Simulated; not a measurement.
# Al20Au7 (Au on 26 % of the Al sites, one arrangement): core-level shifts, part 2 of 3

Aim: core-level shifts of both metals in Al20Au7 (Au on 26 % of the Al sites, one arrangement), site by site. Spin–orbit coupling is left out of the bands throughout.

DFT, PBEsol, plane-wave PAW, default files, scalar-relativistic.

So far: Starting point; Relaxation.

### 3. Valence states

The base run gives the projected DOS, from which the spectra are built.

input.yaml reads:

```yaml
crystal:
  lattice:
    - [-0.5626566937, 5.8524707429, 5.8409984619]
    - [5.7969793108, -0.4809226366, 5.7592644049]
    - [5.8101334712, 5.7838908463, -0.494076797]
  atoms:
    - { symbol: Au, position: [0.0042077187, 0.0094553449, -0.0101486503] }
    - { symbol: Al, position: [-0.006002665, -0.0056740209, 0.3283233835] }
    - { symbol: Al, position: [0.0098073061, -0.0017340474, 0.6649281188] }
    - { symbol: Al, position: [0.0002564555, 0.3373312585, -0.0046433562] }
    - { symbol: Al, position: [-0.001275256, 0.3282246269, 0.3329032396] }
    - { symbol: Al, position: [0.0023941881, 0.3336176809, 0.6638147671] }
    - { symbol: Al, position: [-0.002439282, 0.6752229701, 0.0103135362] }
    - { symbol: Au, position: [-0.0140951837, 0.653563521, 0.35657015] }
    - { symbol: Al, position: [-0.0018134833, 0.6735964159, 0.6703471991] }
    - { symbol: Al, position: [0.3338735345, -0.0106297555, 0.0084913944] }
    - { symbol: Al, position: [0.3337375044, 0.0107319477, 0.3393283988] }
    - { symbol: Au, position: [0.3517512073, -0.0398083881, 0.6910174286] }
    - { symbol: Au, position: [0.3228887624, 0.3301947183, -0.0071282512] }
    - { symbol: Au, position: [0.322777184, 0.3389117086, 0.3474494508] }
    - { symbol: Al, position: [0.3376756664, 0.3145934356, 0.6687348833] }
    - { symbol: Al, position: [0.343590791, 0.6375393208, 0.0168062714] }
    - { symbol: Al, position: [0.3231233761, 0.6704627321, 0.3402152938] }
    - { symbol: Al, position: [0.3302916652, 0.6573505935, 0.6701214773] }
    - { symbol: Al, position: [0.6653797584, 0.027967409, -6.70571e-05] }
    - { symbol: Au, position: [0.6638250547, -0.0055996702, 0.3372906182] }
    - { symbol: Al, position: [0.670625048, 0.001078711, 0.668116998] }
    - { symbol: Au, position: [0.6785417848, 0.3737477554, -0.0421698463] }
    - { symbol: Al, position: [0.6601140647, 0.3312231466, 0.3154205454] }
    - { symbol: Al, position: [0.661334303, 0.3382515847, 0.6552611352] }
    - { symbol: Al, position: [0.6755442017, 0.6821802991, -0.0067082781] }
    - { symbol: Al, position: [0.6649506539, 0.6626507938, 0.3310790572] }
    - { symbol: Al, position: [0.6689356412, 0.6755499078, 0.6543320925] }
kpoints:
  mp_grid: { grid: [4, 4, 4] }
scf:
  occupations: { method: fermi_dirac, width: 0.08 }
  n_extra_bands: 27
hamiltonian:
  xc: pbesol
  pseudopotentials: { kind: paw }
output:
  forces: true
  stress: true
  dos:
    projected:
      site_lists:
        Au: [0, 7, 11, 12, 13, 19, 21]
        Al: [1, 2, 3, 4, 5, 6, 8, 9, 10, 14, 15, 16, 17, 18, 20, 22, 23, 24, 25, 26]
    de: 0.05
    e_range: [-30, 12]
    method: { smearing: { sigma: 0.1, scheme: gaussian } }
```

Command:

```bash
> dft run input.yaml --threads 4 --pin off --max-ram 14336MiB --backend cpu --events-out ev --progress --plain --runs-dir out
```

Numbers of over 12 decimals in the logs are rounded to 6 here.

The program printed:

```text
[...]
Crystal: 27 atoms, lattice volume = 443.372 Å³
Basis set: ecut = 420 eV, 8647 PW (Γ), exchange–correlation on 120×120×120 points (8 copies of the dense FFT grid, shifted against one another)
Bands: 124, of which v1, the nominal top of the filled ones, is band 97 counted from 1 (96 counted from 0)
Symmetry: 1 space group operations
[...]
k-points: 36 of 64 (time reversal used)
[...]
SCF iter   1: F=—  HF=-101545.415475 eV  |F-HF|=—  |Δ(HF+E_count)|=         —  Δρ=3.06e-3  dr2=7.07e-2  ethr=1.77e-3  ⟨swp⟩=6.2  Hψ=17920  notcnv=0  defer=142
[...]
SCF iter   8: F=-101545.404499 eV  HF=-101545.404499 eV  |F-HF|=2.15e-9  |Δ(HF+E_count)|=   3.15e-8  Δρ=9.19e-7  dr2=4.56e-9  ethr=5.18e-11  ⟨swp⟩=3.0  Hψ=11605  notcnv=0
SCF 1 converged in 8 iterations: F = -101545.404499 eV  dr2 = 4.56e-9
[...]
SCF converged after 8 iterations
Free energy (F): -101545.404499 eV
[...]
Internal energy: -101545.258744 eV  (E = F + TS)
E sigma→0 (E₀):  -101545.331622 eV
Entropy (-TS):   -0.145755 eV (-5.398 meV/atom)
Fermi energy:    11.763017 eV
[...]
--- Forces (eV/Å), atoms counted from 1 ---
  atom   1  Au    -0.00087279    -0.00034272    -0.00126256
  atom   2  Al     0.00012236     0.00022378     0.00054467
  atom   3  Al    -0.00131812    -0.00073639     0.00012525
  atom   4  Al    -0.00044519     0.00041255     0.00018790
  atom   5  Al    -0.00130376    -0.00000198     0.00124459
  atom   6  Al     0.00034268     0.00047756     0.00048155
  atom   7  Al    -0.00032215     0.00030006    -0.00216598
  atom   8  Au     0.00070448    -0.00097668     0.00066458
  atom   9  Al    -0.00049321    -0.00072693     0.00021922
  atom  10  Al     0.00088783     0.00007359     0.00080071
  atom  11  Al    -0.00062149    -0.00069819     0.00042747
  atom  12  Au    -0.00009124    -0.00057205     0.00098388
  atom  13  Au    -0.00001273     0.00075415    -0.00051201
  atom  14  Au     0.00056530     0.00019419    -0.00034324
  atom  15  Al     0.00120579     0.00128928    -0.00080908
  atom  16  Al    -0.00039739    -0.00004968    -0.00009064
  atom  17  Al     0.00035094    -0.00040694     0.00085793
  atom  18  Al    -0.00023069     0.00068183     0.00012205
  atom  19  Al     0.00052695    -0.00085620    -0.00125762
  atom  20  Au     0.00024879     0.00188394    -0.00042363
  atom  21  Al     0.00045942     0.00032147    -0.00003701
  atom  22  Au    -0.00044149    -0.00066074    -0.00064911
  atom  23  Al    -0.00043263    -0.00105170     0.00097334
  atom  24  Al     0.00080195     0.00011561    -0.00046320
  atom  25  Al     0.00015242     0.00085584    -0.00010953
  atom  26  Al     0.00004375    -0.00007763     0.00042211
  atom  27  Al     0.00058302    -0.00044402     0.00008421
  max |Σ_I F_I| component: 1.80e-5 eV/Å
--- Stress (GPa, compression-positive) ---
        0.004009      -0.010006      -0.011259
       -0.010006       0.002636      -0.007262
       -0.011259      -0.007262       0.008269
  P = ⅓ Tr σ = 0.0050 GPa (0.050 kbar)
--- Band table (eV; the first three rows and the last of 36) ---
  k-point 0: bands = [... 93 lower, 11.4064, 11.4491, 11.5376, 11.6777, 11.7869, 12.0378, 12.1661, 12.5520, ... 23 higher]
  k-point 1: bands = [... 93 lower, 10.9180, 11.2454, 11.4664, 11.5437, 12.0332, 12.2113, 12.3485, 12.4094, ... 23 higher]
  k-point 2: bands = [... 93 lower, 11.1165, 11.2226, 11.7738, 11.9622, 12.0076, 12.1741, 12.2430, 12.4585, ... 23 higher]
  k-point 35: bands = [... 93 lower, 10.5497, 10.8996, 10.9608, 11.0817, 11.2363, 11.5313, 11.6280, 11.6993, ... 23 higher]
```

Wall time 1.7 min (4 threads of Intel Xeon at 2.50GHz (Skylake/Cascade Lake), shared host); peak memory 2.2 GiB.

Reading the cycles: dr2 is the Hartree energy of the density residual (eV), the measure of convergence; HF is the Harris–Foulkes estimate of the energy, which meets the free energy F at convergence.

Numbers from this step:

| Item | Value |
| --- | --- |
| pressure | 0.004971 GPa |
| zero of energy | Fermi level |
| share of occupied states in no projected shell | 0.0116 of the occupied states in the window |
| DOS at the Fermi level | 6.414 states/eV/cell |

The DOS has structure finer than the step of the table below, so its rows give means over 1 eV, whole bins alone (the curve runs from -13.0 to 3.98 eV). Peaks (eV: height): total -5.8: 31.5, -3.9: 11.9, -2.5: 12.3, 1.2: 13.2; Au 5d -5.8: 25.7; Al 3p -2.5: 7.17, -0.7: 6.84, 3.4: 7.89, 3.8: 7.71; Al 3s -7.3: 3.19, 0.8: 3.40, 1.2: 3.63, 2.5: 3.65; Au 6s -7.3: 0.975, 0.8: 1.12, 1.2: 1.05, 1.7: 0.980.

* holds the states left over by the projection beside any projected weight of its own. Table of DOS by E, zero at the Fermi level; means over each step; values in states/eV/cell:

| E (eV) | total | Au 5d | Al 3p | Al 3s | Au 6s | Au 6p* |
| --- | --- | --- | --- | --- | --- | --- |
| -12 | 4.8e-4 | 0 | 0 | 3.2e-4 | 1.5e-4 | 0 |
| -11 | 1.48 | 0.00404 | 0.373 | 0.751 | 0.350 | 0.00372 |
| -10 | 3.28 | 0.0472 | 1.42 | 1.26 | 0.542 | 0.0147 |
| -9 | 5.15 | 0.294 | 2.58 | 1.62 | 0.625 | 0.0322 |
| -8 | 8.45 | 2.04 | 3.52 | 2.18 | 0.667 | 0.0544 |
| -7 | 18.4 | 10.8 | 4.15 | 2.45 | 0.845 | 0.0899 |
| -6 | 29.0 | 23.1 | 3.99 | 1.29 | 0.432 | 0.155 |
| -5 | 26.4 | 20.1 | 4.38 | 1.33 | 0.415 | 0.193 |
| -4 | 11.6 | 5.46 | 4.14 | 1.49 | 0.351 | 0.160 |
| -3 | 9.87 | 2.32 | 5.34 | 1.59 | 0.419 | 0.202 |
| -2 | 9.89 | 1.48 | 5.53 | 1.97 | 0.611 | 0.291 |
| -1 | 9.57 | 0.904 | 5.78 | 1.90 | 0.541 | 0.443 |
| 0 | 7.78 | 0.652 | 3.93 | 2.05 | 0.641 | 0.511 |
| 1 | 11.6 | 0.645 | 5.81 | 3.09 | 0.932 | 1.11 |
| 2 | 11.3 | 0.483 | 5.61 | 3.00 | 0.858 | 1.40 |
| 3 | 12.3 | 0.356 | 6.40 | 2.83 | 0.694 | 2.04 |

This run's widths, added to any smearing of the DOS itself: Gaussian 0.35 eV, Lorentzian 0.05 eV. Table of intensity by binding energy, zero at the Fermi level; values in % of the maximum within 13 eV:

| binding energy (eV) | 21.2 eV | 150 eV | 1486.7 eV | 8047.8 eV |
| --- | --- | --- | --- | --- |
| -1 | 0.0830 | 0.202 | 0.0874 | 0.0893 |
| 0 | 2.05 | 9.39 | 2.37 | 2.55 |
| 1 | 5.02 | 23.5 | 5.54 | 5.74 |
| 2 | 7.41 | 25.8 | 8.06 | 8.29 |
| 3 | 10.7 | 26.8 | 11.2 | 11.2 |
| 4 | 17.8 | 29.5 | 18.2 | 18.2 |
| 5 | 85.3 | 88.6 | 85.4 | 85.4 |
| 6 | 95.6 | 96.2 | 95.6 | 95.6 |
| 7 | 41.1 | 53.2 | 41.9 | 42.3 |
| 8 | 9.24 | 25.1 | 10.1 | 10.5 |
| 9 | 2.33 | 14.2 | 3.05 | 3.47 |
| 10 | 0.989 | 9.33 | 1.62 | 2.08 |
| 11 | 0.399 | 3.81 | 0.789 | 1.09 |
| 12 | - | 0.133 | 0.0700 | 0.0737 |
| 13 | - | 0.0771 | 0.0475 | 0.0489 |

Maxima picked by a test of local sharpness, so broad peaks and shoulders can be missing; peaks within 0.45 eV of a curve's cut are left out. Valence peaks, by row:

| photon energy (eV) | binding energy (eV) | height (% of the maximum within 13 eV) | main shell | its share (%) |
| --- | --- | --- | --- | --- |
| 21.2 | 5.75 | 100 | Au 5d | 99.16 |
| 150 | 10.55 | 7.24 | Al 3s | 63.81 |
| 150 | 8.75 | 16.11 | Al 3p | 43.11 |
| 150 | 5.7 | 99.99 | Au 5d | 86.11 |
| 150 | 5.55 | 100 | Au 5d | 85.39 |
| 150 | 3.75 | 31.46 | Au 5d | 44.48 |
| 150 | 2.6 | 29.69 | Al 3p | 49.53 |
| 150 | 0.75 | 23.81 | Al 3p | 54.84 |
| 1487 | 5.75 | 100 | Au 5d | 98.8 |
| 8048 | 5.75 | 100 | Au 5d | 98.64 |

Shapes are the site's partial DOS without matrix elements, which overweights lines from ligand s bands. Intensity against emission energy less the core level's binding energy, zero at the Fermi level; read off at these points; values in % of the unpolarised maximum:

| emission energy less the core level's binding energy (eV) | Au L-beta5 | Al K-beta | Al K-beta, E along x | Al K-beta, E along y | Al K-beta, E along z | Al L2,3 |
| --- | --- | --- | --- | --- | --- | --- |
| -13.00 | 14.2 | 1.19 | 1.19 | 1.19 | 1.19 | 0.0158 |
| -12.50 | 16.1 | 1.51 | 1.51 | 1.52 | 1.51 | 0.0222 |
| -12.00 | 18.5 | 2.08 | 2.08 | 2.09 | 2.07 | 0.0532 |
| -11.50 | 21.3 | 3.58 | 3.59 | 3.60 | 3.56 | 3.57 |
| -11.00 | 24.7 | 8.50 | 8.53 | 8.55 | 8.43 | 26.8 |
| -10.50 | 28.9 | 16.8 | 16.9 | 16.9 | 16.7 | 41.6 |
| -10.00 | 34.1 | 26.3 | 26.3 | 26.5 | 26.1 | 48.5 |
| -9.50 | 40.4 | 34.8 | 34.9 | 34.9 | 34.5 | 50.8 |
| -9.00 | 47.9 | 44.9 | 44.8 | 45.2 | 44.5 | 60.6 |
| -8.50 | 56.7 | 51.9 | 52.3 | 51.9 | 51.5 | 61.4 |
| -8.00 | 66.5 | 62.1 | 61.7 | 62.4 | 62.0 | 83.6 |
| -7.50 | 76.7 | 68.5 | 68.4 | 68.5 | 68.5 | 97.0 |
| -7.00 | 86.4 | 69.6 | 68.2 | 69.8 | 70.8 | 87.0 |
| -6.50 | 94.2 | 69.2 | 69.1 | 69.1 | 69.4 | 67.7 |
| -6.00 | 99.0 | 70.0 | 71.1 | 69.1 | 69.7 | 44.4 |
| -5.62 | 100.0 | 73.7 | 73.3 | 73.0 | 74.9 | 40.4 |
| -5.50 | 99.8 | 75.0 | 74.1 | 74.4 | 76.4 | 41.8 |
| -5.00 | 96.6 | 74.6 | 73.5 | 74.3 | 76.0 | 48.1 |
| -4.50 | 90.2 | 70.1 | 70.2 | 70.4 | 69.7 | 52.1 |
| -4.00 | 81.6 | 72.9 | 72.8 | 73.8 | 72.0 | 52.8 |
| -3.50 | 72.2 | 80.0 | 79.3 | 81.0 | 79.7 | 53.3 |
| -3.00 | 63.0 | 89.9 | 91.0 | 90.0 | 88.7 | 58.8 |
| -2.50 | 54.5 | 99.9 | 102 | 98.7 | 99.1 | 68.8 |
| -2.00 | 47.0 | 94.1 | 93.5 | 93.6 | 95.2 | 72.6 |
| -1.50 | 40.5 | 92.3 | 94.1 | 90.3 | 92.6 | 70.0 |
| -1.00 | 34.8 | 91.9 | 94.9 | 89.3 | 91.2 | 65.9 |
| -0.50 | 30.0 | 75.7 | 73.6 | 76.6 | 76.1 | 72.8 |
| 0.00 | 25.9 | 38.5 | 36.1 | 38.4 | 38.8 | 35.6 |
| 0.50 | 22.4 | 11.6 | 11.2 | 11.4 | 11.6 | 0.820 |
| 1.00 | 19.4 | 5.36 | 5.25 | 5.30 | 5.37 | 0.0425 |

Recipe: projected DOS times atomic cross section and asymmetry factor (unpolarised light, 90° from the beam), occupied states only, Fermi edge at 77 K, a Lorentzian width of 0.05 eV growing by 0 eV per eV of binding energy, and a resolution of 0.35 eV. Curves are cut 10 eV under the photon energy, above any shell that the free atom's threshold puts out of reach, or at the lower edge of the window: 11.2 eV at 21.2 eV, 13.1 eV at 150 eV, 13.1 eV at 1486.7 eV and 13.1 eV at 8047.8 eV. A star in tables and legends marks shells that hold the states left over by the projection (1.2 % of the filled ones), a stand-in for orbitals that the files don't project on. Matrix elements of the solid and inelastic losses aren't modelled, nor non-dipole terms, which matter above 3 keV.

Share of each shell in the spectrum's area (%), by photon energy:

| shell | 21.2 eV | 150 eV | 1486.7 eV | 8047.8 eV |
| --- | --- | --- | --- | --- |
| Al 3s | 2.1 | 17.1 | 4.2 | 3.3 |
| Al 3p | 1.4 | 23.9 | 0.9 | 0.1 |
| Au 6s | 0.3 | 1.1 | 1.1 | 3.6 |
| Au 5d | 96.0 | 57.8 | 93.7 | 92.8 |

The largest force component on a free atom is 0.002 eV/Å, so the atoms are at rest for these settings too. At the Fermi level the DOS is 6.41 states/eV a cell, and on the broadened curves Al 3p holds 52 % of the total there.

(Part 2 of 3 ends here.)

[Logs are printed without paths, hosts, clocks, repeated set-up lines and the standing remarks that a program may print on its own settings, such as how far it seeks lower states.]

[Hosts, paths, dates, database ids (printed as entryN), source tags and the programs' standing remarks are cut or masked in the printed files.]

[Maps of the electrostatic potential energy from the program leave out the sawtooth potential of an applied field or a dipole correction, so their vacuum need not be flat; work functions include it.]
